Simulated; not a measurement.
# Bi monolayer: phonons and vibrational spectra

How does Bi monolayer vibrate, and is this structure a minimum?

Main program and level: unnamed code; DFT LDA, scalar-relativistic, plane waves, PAW.

### Step 1. The starting structure

The cell holds 2 atoms: 2 Bi. Cell: a = 4.330 Å, b = 4.330 Å, c = 20.000 Å, α = 90.0°, β = 90.0°, γ = 120.0°. Vacuum lies along c.

Structure file:

```cif
data_structure
_symmetry_space_group_name_H-M 'P 1'
_symmetry_Int_Tables_number 1
_cell_length_a 4.3300
_cell_length_b 4.3300
_cell_length_c 20.0000
_cell_angle_alpha 90.000
_cell_angle_beta 90.000
_cell_angle_gamma 120.000
_cell_volume 324.74
loop_
_atom_site_label
_atom_site_type_symbol
_atom_site_fract_x
_atom_site_fract_y
_atom_site_fract_z
_atom_site_occupancy
Bi1 Bi 0.33333 0.66667 0.54325 1
Bi2 Bi 0.66667 0.33333 0.45675 1
```

### Step 2. Relaxation

The cell and atoms are relaxed, since residual forces and stress would shift the frequencies.

The program solves this slab on a cell height of its own, 27.3 Å, in place of the one typed.

The input, input.yaml:

```yaml
crystal:
  lattice:
    - [4.33, 0.0, 0.0]
    - [-2.165, 3.74989, 0.0]
    - [0.0, 0.0, 20.0]
  atoms:
    - { symbol: Bi, position: [0.333333, 0.666667, 0.54325] }
    - { symbol: Bi, position: [0.666667, 0.333333, 0.45675] }
  periodic: [true, true, false]
kpoints:
  mp_grid: { grid: [9, 9, 1] }
hamiltonian:
  xc: lda
scf:
  occupations: { method: gaussian, width: 0.02 }
output:
  forces: true
  stress: true
  eigenvalues: true
  write_density: true
  write_potential: true
  elf: true
  volumetric_format: npy
relax:
  adjacent_minimum: "off"
  f_tol: 0.005
  max_steps: 80
  cell: { stress_2d_tol: 0.02 }
```

On the command line:

```console
> dft run input.yaml --threads 8 --pin off --max-ram 14336MiB --backend cpu --events-out ev --progress --plain --runs-dir out
```

Numbers of over 12 decimals in the logs are rounded to 6 here.

The log of the run:

```text
Warning: crystal.periodic: the lattice vector that does not repeat stood 0.000° off the slab's normal, 20.000 Å along it as the deck builds it. The run solves the slab on a vector along the normal, 27.260 Å long, with every atom where it was (on the deck's vector they left 18.27 Å outside them, and the widest stretch free of ions among them is 1.73 Å). A fractional position that the run reports is one of the run's ce [...]
Warning: the atoms were moved onto the symmetric positions of the space group found under crystal.symmetry.tolerance 1.0e-5 (fractional; no operation is sought that the atoms, as they stand in a round, miss by more than twice it, and no atom is moved by as much as it), and the run uses the moved positions. Before a round's move an operation carried an atom to 4.33e-6 Å from where it should land, the largest such dist [...]
crystal.periodic: the lattice vector that does not repeat stood 0.000° off the slab's normal, 20.000 Å along it as the deck builds it. The run solves the slab on a vector along the normal, 27.260 Å long, with every atom where it was (on the deck's vector they left 18.27 Å outside them, and the widest stretch free of ions among them is 1.73 Å). A fractional position that the run reports is one of the run's cell, which [...]
Engine: dft, aarch64-unknown-linux-gnu
Pseudopotentials: kind: paw
Pseudopotential: Bi, paw, valence charge 15, recommended cutoff 420 eV (normal), Bi.paw
Functional definition: SPW92
  exchange = slater_x
  correlation = pw_c
Crystal: 2 atoms, lattice volume = 442.621 Å³
Basis set: ecut = 420 eV, 8665 PW (Γ)
Bands: 19, of which v1, the nominal top of the filled ones, is band 15 counted from 1 (14 counted from 0)
Symmetry: 12 space group operations
Space group: P-3m1 (ITA 164), of the structure as read, at distance tolerance 7.6e-5 Å
k-points: 12 of 81
Non-local potential: Bi, projectors of the file, l = 0: 2, l = 1: 2, l = 2: 2, l = 3: 2
PAW form: soft (Blöchl's): semilocal exchange-correlation on the pseudo side does not see the compensation charge
PAW frozen core: Bi, regenerated for the run's functional, and the local potential with it (the file was generated under x = pbe(κ = 0.804, μ = 0.219515), c = pbe(β = 0.066725))
PAW one-centre angular grid: Bi, 590 points (default); XC on 64 Gauss nodes
Initial density: superposition of atomic densities (neutral atoms: chi_scale 0, normalization atom), corrected by the library's trained network
Initial wavefunctions: pseudopotential atomic-orbital guess
Functional: x = slater, c = lda
SCF iter   1: F=—  HF=-24171.143421 eV  |F-HF|=—  |Δ(HF+E_count)|=         —  Δρ=1.23e-3  dr2=5.12e-3  ethr=1.77e-3  ⟨swp⟩=14.8  Hψ=2035  notcnv=0
preconditioner: auto → Resta (q_TF=auto, 1.742 Å⁻¹)  ε∞=1.6  [insulator: Δε(μ)=0.549 eV  Ē_g=6.662 eV  σ=0.020 eV  W_gap=1.00  n_scr=44 (ndim 8)  ℏωp=5.0 eV  f_vac=0.773  D(μ)=0.00/eV (n_scr^D=0)  ε∞_Penn≈1.6  vacuum switching on, ρ_ref=3.2e-3 e/Å³]
SCF iter   2: F=—  HF=-24171.144733 eV  |F-HF|=—  |Δ(HF+E_count)|=   1.31e-3  Δρ=5.16e-4  dr2=9.68e-4  ethr=1.71e-5  ⟨swp⟩=5.3  Hψ=677  notcnv=0
SCF iter   3: F=—  HF=-24171.146115 eV  |F-HF|=—  |Δ(HF+E_count)|=   1.38e-3  Δρ=9.21e-5  dr2=3.95e-5  ethr=3.23e-6  ⟨swp⟩=4.7  Hψ=391  notcnv=0
SCF iter   4: F=—  HF=-24171.146315 eV  |F-HF|=—  |Δ(HF+E_count)|=   2.00e-4  Δρ=1.93e-5  dr2=2.05e-6  ethr=1.32e-7  ⟨swp⟩=3.2  Hψ=518  notcnv=0
SCF iter   5: F=—  HF=-24171.146317 eV  |F-HF|=—  |Δ(HF+E_count)|=   1.87e-6  Δρ=6.35e-6  dr2=2.96e-7  ethr=6.84e-9  ⟨swp⟩=2.2  Hψ=407  notcnv=0
SCF iter   6: F=-24171.146317 eV  HF=-24171.146317 eV  |F-HF|=2.76e-8  |Δ(HF+E_count)|=   2.95e-8  Δρ=1.62e-6  dr2=2.14e-8  ethr=3.33e-10  ⟨swp⟩=19.8  Hψ=2545  notcnv=0
SCF 1 converged in 6 iterations: F = -24171.146317 eV  dr2 = 2.14e-8
  greatest PAW one-centre occupation: 0.988 electrons in one spin orbital (limit 2), on the Bi atom at site 1 (counted from 0), in its partial waves of l = 2
relax step   1: F+E_penalty+E_count = -24171.14631666 eV  Δ(F+E_penalty+E_count) = +0.000e0 eV  max|allowed force component| = 4.961e-1 eV/Å  Δτ_max = 0.0000 Å  P = -1.330 N/m  Ω = 442.621 Å³  fix = [c, alpha, beta]  reactions: c -0.000 N/m  (6 SCF iters, dr2 threshold 1.00e-7 eV, accepted)
Crystal: 2 atoms, lattice volume = 433.142 Å³
Basis set: ecut = 420 eV, 8425 PW (Γ)
Initial density: handed on by an earlier stage of this run
Initial wavefunctions: those handed on with the density
iter 1 solved again at ethr=4.88e-5 eV; its pass at ethr=3.10e-3 eV (dr2=1.47e-2 eV) is discarded
SCF iter   1: F=—  HF=-24171.145432 eV  |F-HF|=—  |Δ(HF+E_count)|=         —  Δρ=1.44e-3  dr2=1.35e-2  ethr=4.88e-5  ⟨swp⟩=3.6  Hψ=2069  notcnv=0
preconditioner: auto → Resta (q_TF=auto, 1.748 Å⁻¹)  ε∞=1.5  [insulator: Δε(μ)=0.580 eV  Ē_g=7.754 eV  σ=0.020 eV  W_gap=1.00  n_scr=32 (ndim 8)  ℏωp=5.4 eV  f_vac=0.778  D(μ)=0.00/eV (n_scr^D=0)  ε∞_Penn≈1.5  vacuum switching on, ρ_ref=4.4e-3 e/Å³]
SCF iter   2: F=—  HF=-24171.140929 eV  |F-HF|=—  |Δ(HF+E_count)|=   4.50e-3  Δρ=7.16e-4  dr2=1.33e-3  ethr=4.51e-5  ⟨swp⟩=3.5  Hψ=504  notcnv=0
SCF iter   3: F=—  HF=-24171.140534 eV  |F-HF|=—  |Δ(HF+E_count)|=   3.96e-4  Δρ=2.25e-4  dr2=1.67e-4  ethr=4.42e-6  ⟨swp⟩=2.8  Hψ=403  notcnv=0
SCF iter   4: F=—  HF=-24171.140626 eV  |F-HF|=—  |Δ(HF+E_count)|=   9.21e-5  Δρ=2.29e-5  dr2=1.96e-6  ethr=5.58e-7  ⟨swp⟩=3.7  Hψ=473  notcnv=0
SCF iter   5: F=-24171.140626 eV  HF=-24171.140626 eV  |F-HF|=4.02e-8  |Δ(HF+E_count)|=   2.66e-7  Δρ=5.03e-6  dr2=1.39e-7  ethr=6.67e-10  ⟨swp⟩=20.9  Hψ=2859  notcnv=0
SCF 2 converged in 5 iterations: F = -24171.140626 eV  dr2 = 1.39e-7
relax step   2: F+E_penalty+E_count = -24171.14062596 eV  Δ(F+E_penalty+E_count) = +5.691e-3 eV  max|allowed force component| = 8.137e-1 eV/Å  Δτ_max = 0.0717 Å  P = +0.180 N/m  Ω = 433.142 Å³  energy of the carried Pulay correction = +2.119e-4 eV  fix = [c, alpha, beta]  (5 SCF iters, dr2 threshold 2.00e-7 eV, rejected (line search))
Crystal: 2 atoms, lattice volume = 434.948 Å³
Basis set: ecut = 420 eV, 8461 PW (Γ)
iter 1 solved again at ethr=2.21e-5 eV; its pass at ethr=3.10e-3 eV (dr2=6.62e-3 eV) is discarded
SCF iter   1: F=—  HF=-24171.179116 eV  |F-HF|=—  |Δ(HF+E_count)|=         —  Δρ=1.00e-3  dr2=6.88e-3  ethr=2.21e-5  ⟨swp⟩=4.2  Hψ=1976  notcnv=0
preconditioner: auto → Resta (q_TF=auto, 1.747 Å⁻¹)  ε∞=1.5  [insulator: Δε(μ)=0.559 eV  Ē_g=7.016 eV  σ=0.020 eV  W_gap=1.00  n_scr=32 (ndim 8)  ℏωp=5.1 eV  f_vac=0.773  D(μ)=0.00/eV (n_scr^D=0)  ε∞_Penn≈1.5  vacuum switching on, ρ_ref=3.6e-3 e/Å³]
SCF iter   2: F=—  HF=-24171.176843 eV  |F-HF|=—  |Δ(HF+E_count)|=   2.27e-3  Δρ=4.89e-4  dr2=5.98e-4  ethr=2.21e-5  ⟨swp⟩=2.9  Hψ=489  notcnv=0
SCF iter   3: F=—  HF=-24171.176669 eV  |F-HF|=—  |Δ(HF+E_count)|=   1.74e-4  Δρ=1.78e-4  dr2=1.01e-4  ethr=1.99e-6  ⟨swp⟩=2.9  Hψ=435  notcnv=0
SCF iter   4: F=—  HF=-24171.176651 eV  |F-HF|=—  |Δ(HF+E_count)|=   1.73e-5  Δρ=1.66e-5  dr2=1.53e-6  ethr=3.36e-7  ⟨swp⟩=3.5  Hψ=462  notcnv=0
SCF iter   5: F=—  HF=-24171.176773 eV  |F-HF|=—  |Δ(HF+E_count)|=   1.22e-4  Δρ=3.98e-6  dr2=7.98e-8  ethr=5.08e-9  ⟨swp⟩=3.0  Hψ=506  notcnv=0
SCF iter   6: F=—  HF=-24171.176773 eV  |F-HF|=—  |Δ(HF+E_count)|=   4.35e-8  Δρ=6.36e-7  dr2=3.41e-9  ethr=2.66e-10  ⟨swp⟩=3.4  Hψ=468  notcnv=0
SCF iter   7: F=—  HF=-24171.176773 eV  |F-HF|=—  |Δ(HF+E_count)|=  8.33e-10  Δρ=1.27e-7  dr2=9.77e-11  ethr=1.14e-11  ⟨swp⟩=3.0  Hψ=456  notcnv=0
SCF iter   8: F=-24171.176773 eV  HF=-24171.176773 eV  |F-HF|=4.00e-11  |Δ(HF+E_count)|=  1.46e-11  Δρ=1.70e-8  dr2=1.81e-12  ethr=1.00e-12  ⟨swp⟩=10.2  Hψ=1882  notcnv=0
SCF 3 converged in 8 iterations: F = -24171.176773 eV  dr2 = 1.81e-12
relax step   3: F+E_penalty+E_count = -24171.17677320 eV  Δ(F+E_penalty+E_count) = -3.046e-2 eV  max|allowed force component| = 4.004e-2 eV/Å  Δτ_max = 0.0226 Å  P = -0.697 N/m  Ω = 434.948 Å³  energy of the carried Pulay correction = +1.712e-4 eV  fix = [c, alpha, beta]  reactions: c -0.000 N/m  (8 SCF iters, accepted)
[...]
relax step   4: F+E_penalty+E_count = -24171.18907210 eV  Δ(F+E_penalty+E_count) = -1.230e-2 eV  max|allowed force component| = 1.178e-1 eV/Å  Δτ_max = 0.0185 Å  P = -0.264 N/m  Ω = 421.548 Å³  energy of the carried Pulay correction = +4.774e-4 eV  fix = [c, alpha, beta]  reactions: c -0.000 N/m  (5 SCF iters, dr2 threshold 2.00e-7 eV, accepted)
[...]
relax step   5: F+E_penalty+E_count = -24171.19066049 eV  Δ(F+E_penalty+E_count) = -1.588e-3 eV  max|allowed force component| = 1.567e-3 eV/Å  Δτ_max = 0.0037 Å  P = -0.026 N/m  Ω = 418.340 Å³  energy of the carried Pulay correction = +5.521e-4 eV  fix = [c, alpha, beta]  reactions: c -0.000 N/m  (4 SCF iters, dr2 threshold 2.00e-7 eV, accepted)
[...]
relax step   6: F+E_penalty+E_count = -24171.19069230 eV  Δ(F+E_penalty+E_count) = -3.181e-5 eV  max|allowed force component| = 2.808e-4 eV/Å  Δτ_max = 0.0006 Å  P = +0.001 N/m  Ω = 417.715 Å³  energy of the carried Pulay correction = +5.667e-4 eV  fix = [c, alpha, beta]  reactions: c +0.000 N/m  (4 SCF iters, dr2 threshold 1.28e-9 eV, accepted)
Initial wavefunctions: pseudopotential atomic-orbital guess (no wavefunctions were taken with the density)
iter 1 solved again at ethr=1.41e-7 eV; its pass at ethr=3.10e-3 eV (dr2=4.23e-5 eV) is discarded
SCF iter   1: F=—  HF=-24171.190198 eV  |F-HF|=—  |Δ(HF+E_count)|=         —  Δρ=2.72e-5  dr2=5.93e-7  ethr=1.41e-7  ⟨swp⟩=6.8  Hψ=3087  notcnv=0
preconditioner: auto → Resta (q_TF=auto, 1.759 Å⁻¹)  ε∞=1.6  [insulator: Δε(μ)=0.570 eV  Ē_g=6.826 eV  σ=0.020 eV  W_gap=1.00  n_scr=32 (ndim 8)  ℏωp=5.2 eV  f_vac=0.771  D(μ)=0.00/eV (n_scr^D=0)  ε∞_Penn≈1.6  vacuum switching on, ρ_ref=3.4e-3 e/Å³]
SCF iter   2: F=—  HF=-24171.190106 eV  |F-HF|=—  |Δ(HF+E_count)|=   9.18e-5  Δρ=1.29e-5  dr2=1.14e-7  ethr=1.98e-9  ⟨swp⟩=2.7  Hψ=456  notcnv=0
SCF iter   3: F=—  HF=-24171.190106 eV  |F-HF|=—  |Δ(HF+E_count)|=   8.68e-9  Δρ=1.95e-6  dr2=3.01e-9  ethr=3.81e-10  ⟨swp⟩=2.7  Hψ=352  notcnv=0
SCF iter   4: F=—  HF=-24171.190106 eV  |F-HF|=—  |Δ(HF+E_count)|=  5.31e-10  Δρ=1.74e-7  dr2=6.46e-11  ethr=1.00e-11  ⟨swp⟩=3.2  Hψ=492  notcnv=0
SCF iter   5: F=—  HF=-24171.190106 eV  |F-HF|=—  |Δ(HF+E_count)|=  1.46e-11  Δρ=3.56e-8  dr2=7.57e-12  ethr=1.00e-12  ⟨swp⟩=2.6  Hψ=437  notcnv=0
SCF iter   6: F=-24171.190106 eV  HF=-24171.190106 eV  |F-HF|=2.18e-11  |Δ(HF+E_count)|=  1.46e-11  Δρ=7.79e-9  dr2=2.16e-13  ethr=1.00e-12  ⟨swp⟩=11.6  Hψ=1606  notcnv=0
SCF 7 converged in 6 iterations: F = -24171.190106 eV  dr2 = 2.16e-13
relax step   7: F+E_penalty+E_count = -24171.19010649 eV  Δ(F+E_penalty+E_count) = +5.858e-4 eV  max|allowed force component| = 8.705e-5 eV/Å  Δτ_max = 0.0000 Å  P = +0.001 N/m  Ω = 417.715 Å³  fix = [c, alpha, beta]  reactions: c +0.000 N/m  stress off target by 1.10e-3 N/m on what of the cell is left free  SCF on the basis re-selected at this cell (its energy is not comparable with the rows above)  (6 SCF iters)
basis re-selected at this cell: Δ(F+E_penalty+E_count) = +5.858e-4 eV, ΔP = +0.000 N/m vs the last step (what re-selecting the basis moved, of the pressure what is left beyond the Pulay correction that the steps carried, after the strain that the cell walked since its last selection, with what the two solves' SCF thresholds leave and, on support functions, any second-order correction that the steps lacked; it is no m [...]
WARN: The output density's exchange-correlation potential varies sharply where the density is thin. Do not read a vacuum level from v_tot or v_xc, or from such a field of the output density. On a cell that repeats whose density bears no net charge and no dipole along the vacuum's axis use v_es (v_loc + v_h of the components); under efield.dipole_correction with no amplitude use v_es + v_field, which holds any externa [...]
SCF converged after 6 iterations
Free energy (F): -24171.190106 eV
Harris-Foulkes:  -24171.190106 eV  (|F-HF|=2.18e-11)
Internal energy: -24171.190106 eV  (E = F + TS)
E sigma→0 (E₀):  -24171.190106 eV
Fermi energy:    -3.992562 eV
--- Per-component energies (eV) ---
  E_band       = -632.190970
  E_kinetic    = 607.615001
  E_local      = -33248.770744  (includes V_loc(G=0)·N_el)
  E_nonlocal   = 1126.074385
  E_hartree    = 15874.707525
  E_xc         = -300.119767
  E_vxc        = -288.217707  (∫ρ·V_xc dr)
  E_paw        = -20705.979182  (= ΣΔE_a)
  E_vpaw       = -578.305881  (= ΣTr[D̂ρ^β])
  E_aug_tail   = -0.001049  (compensation charges beyond the density's cutoff)
  E_ewald      = 12475.293495
  E_core_change = -0.009770  (= ΣΔE_core)
  E_smearing   = -0.000000  (= −TS)
  E_closure    = -0.000000  (closes the sum)
  Σ components = -24171.190106   (vs F -24171.190106, Δ=0.00e0)
--- Forces (eV/Å), atoms counted from 1 ---
  atom   1  Bi     0.00000000    -0.00000000    -0.00008705
  atom   2  Bi    -0.00000000     0.00000000     0.00008705
  max |Σ_I F_I| component: 1.16e-18 eV/Å
--- 2D stress c σ (N/m, compression-positive) ---
        0.001100      -0.000000       0.000000
       -0.000000       0.001100       0.000000
        0.000000       0.000000       0.000000
  P = ½ c Tr σ = 0.0011 N/m
--- Band table (eV; the first three rows and the last of 12) ---
  k-point 0: bands = [... 11 lower, -12.9191, -5.3668, -4.2779, -4.2779, -3.7077, -1.6517, -1.6517, -0.4367]
  k-point 1: bands = [... 11 lower, -12.9499, -5.5367, -5.3134, -4.5666, -2.8588, -2.0178, -1.4190, -0.2627]
  k-point 2: bands = [... 11 lower, -13.0983, -6.7867, -5.2983, -5.1158, -3.4039, -1.4852, -1.1032, 0.0335]
  k-point 11: bands = [... 11 lower, -14.7390, -7.8688, -6.5381, -6.5381, -3.1888, -1.2765, -1.2765, 1.7260]
--- Relaxed structure (6 steps of the walk, 5 accepted, 1 SCFs on fresh bases) ---
  F+E_penalty+E_count = -24171.19010649 eV   max|allowed force component| = 8.705e-5 eV/Å   (the final SCF, on the basis selected at the relaxed cell)
  cell:  # Å, volume = 417.7155 Å³
    - [4.206414, 0.0, 0]
    - [-2.103207, 3.642862, 0]
    - [0, 0, 27.26]
  atoms:
    - { symbol: Bi, position: [0.333333, 0.666667, 0.398306] }
    - { symbol: Bi, position: [0.666667, 0.333333, 0.335370] }
```

Elapsed: 8.1 s, on 8 threads of Arm Neoverse V2, shared host; peak memory 0.83 GiB; 57 s of CPU time.

Relaxation path:

```tsv
step	energy less that of the first step (eV)	largest force component (eV/Å)	volume (Å³)
1	0.0000	0.4961	442.62
2	0.0057	0.8137	433.14
3	-0.0305	0.0400	434.95
4	-0.0428	0.1178	421.55
5	-0.0443	0.0016	418.34
6	-0.0444	0.0003	417.72
7*	-0.0438	0.0001	417.72
```

Relaxation steps marked * repeat the geometry before them on a plane-wave basis chosen anew for their cell, so energy and pressure can jump there. Relaxation step 2 was tried and not accepted.

The run keeps the 12 symmetry operations that it works with, so distortions that break them were not tested.

```tsv
cell as run	before	after	change
a (Å)	4.330	4.206	-2.9 %
b (Å)	4.330	4.206	-2.9 %
```

The relaxed structure:

```cif
data_structure
_symmetry_space_group_name_H-M 'P 1'
_symmetry_Int_Tables_number 1
_cell_length_a 4.2064
_cell_length_b 4.2064
_cell_length_c 27.2600
_cell_angle_alpha 90.000
_cell_angle_beta 90.000
_cell_angle_gamma 120.000
_cell_volume 417.72
loop_
_atom_site_label
_atom_site_type_symbol
_atom_site_fract_x
_atom_site_fract_y
_atom_site_fract_z
_atom_site_occupancy
Bi1 Bi 0.33333 0.66667 0.39831 1
Bi2 Bi 0.66667 0.33333 0.33537 1
```

Numbers from this step:

```
gap on the k-mesh  : 0.5702 eV
direct gap on mesh : 0.5702 eV
area per atom      : 7.662 Å²
```

Electrostatic potential energy in the ac plane at fractional y = 0.333, with atoms of Bi within 0.2 Å of it. With pseudopotentials it is smooth inside the atoms' cores, unlike the true potential.

Ten even steps from '0' (-17 eV) to '9' (0 eV), each cell a mean:
```
99999999999999
99999999999999
99999999999999
99999999999999
99999999999999
99999999999999
99999999999999
99999999999999
99999999999999
99999999999999
99999999999999
99999999999999
99999999999999
88788899999999
65556777766787
78887520000014
89998741100136
99999999989999
99999999999999
99999999999999
99999999999999
99999999999999
99999999999999
99999999999999
```
Columns run along a (4.2 Å; values clipped at the 3rd and 97th percentile), rows up along c (27.3 Å). Atoms in or near the plane, at fractional coordinates: Bi at (0.67, 0.34).

Valence density in the ac plane at fractional y = 0.333, with atoms of Bi within 0.2 Å of it. It is the smooth field of the valence electrons, not physical close to the nuclei.

Ten steps, logarithmic in the rise over the least value, from '0' (0.0 e/Å³) to '9' (5.0 e/Å³), each cell a mean:
```
00000000000000
00000000000000
00000000000000
00000000000000
00000000000000
00000000000000
00000000000000
00000000000000
00000000000000
00000000000000
00000000000000
00000000000000
00000000000000
22222110000011
33433333333333
32223458999864
21111347888753
00000011111110
00000000000000
00000000000000
00000000000000
00000000000000
00000000000000
00000000000000
```
Columns run along a (4.2 Å), rows up along c (27.3 Å). Atoms in or near the plane, at fractional coordinates: Bi at (0.67, 0.34).

ELF in the ac plane at fractional y = 0.333, with atoms of Bi within 0.2 Å of it. It is the smooth field of the valence electrons, not physical close to the nuclei.

Ten even steps from '_' (0.00) to '@' (0.62), each cell a mean:
```
____________________________
____________________________
____________________________
____________________________
____________________________
____________________________
____________________________
____________________________
____________________________
____________________________
____________________________
____________________________
::------::..______________..
**##%%%%##++--..______..::==
**************++========++**
**++====******++------++****
++::..::==##%%##**++**##%%%%
::______..==##@@@@@@@@@@%%++
____________..::::--::::..__
____________________________
____________________________
____________________________
____________________________
____________________________
```
Columns run along a (4.2 Å), rows up along c (27.3 Å). Atoms in or near the plane, at fractional coordinates: Bi at (0.67, 0.34).

[end of part 1 of 3]

[Logs are printed without paths, hosts, clocks, repeated set-up lines and the standing remarks that a program may print on its own settings, such as how far it seeks lower states.]

[Hosts, paths, dates, database ids (printed as entryN), source tags and the programs' standing remarks are cut or masked in the printed files.]
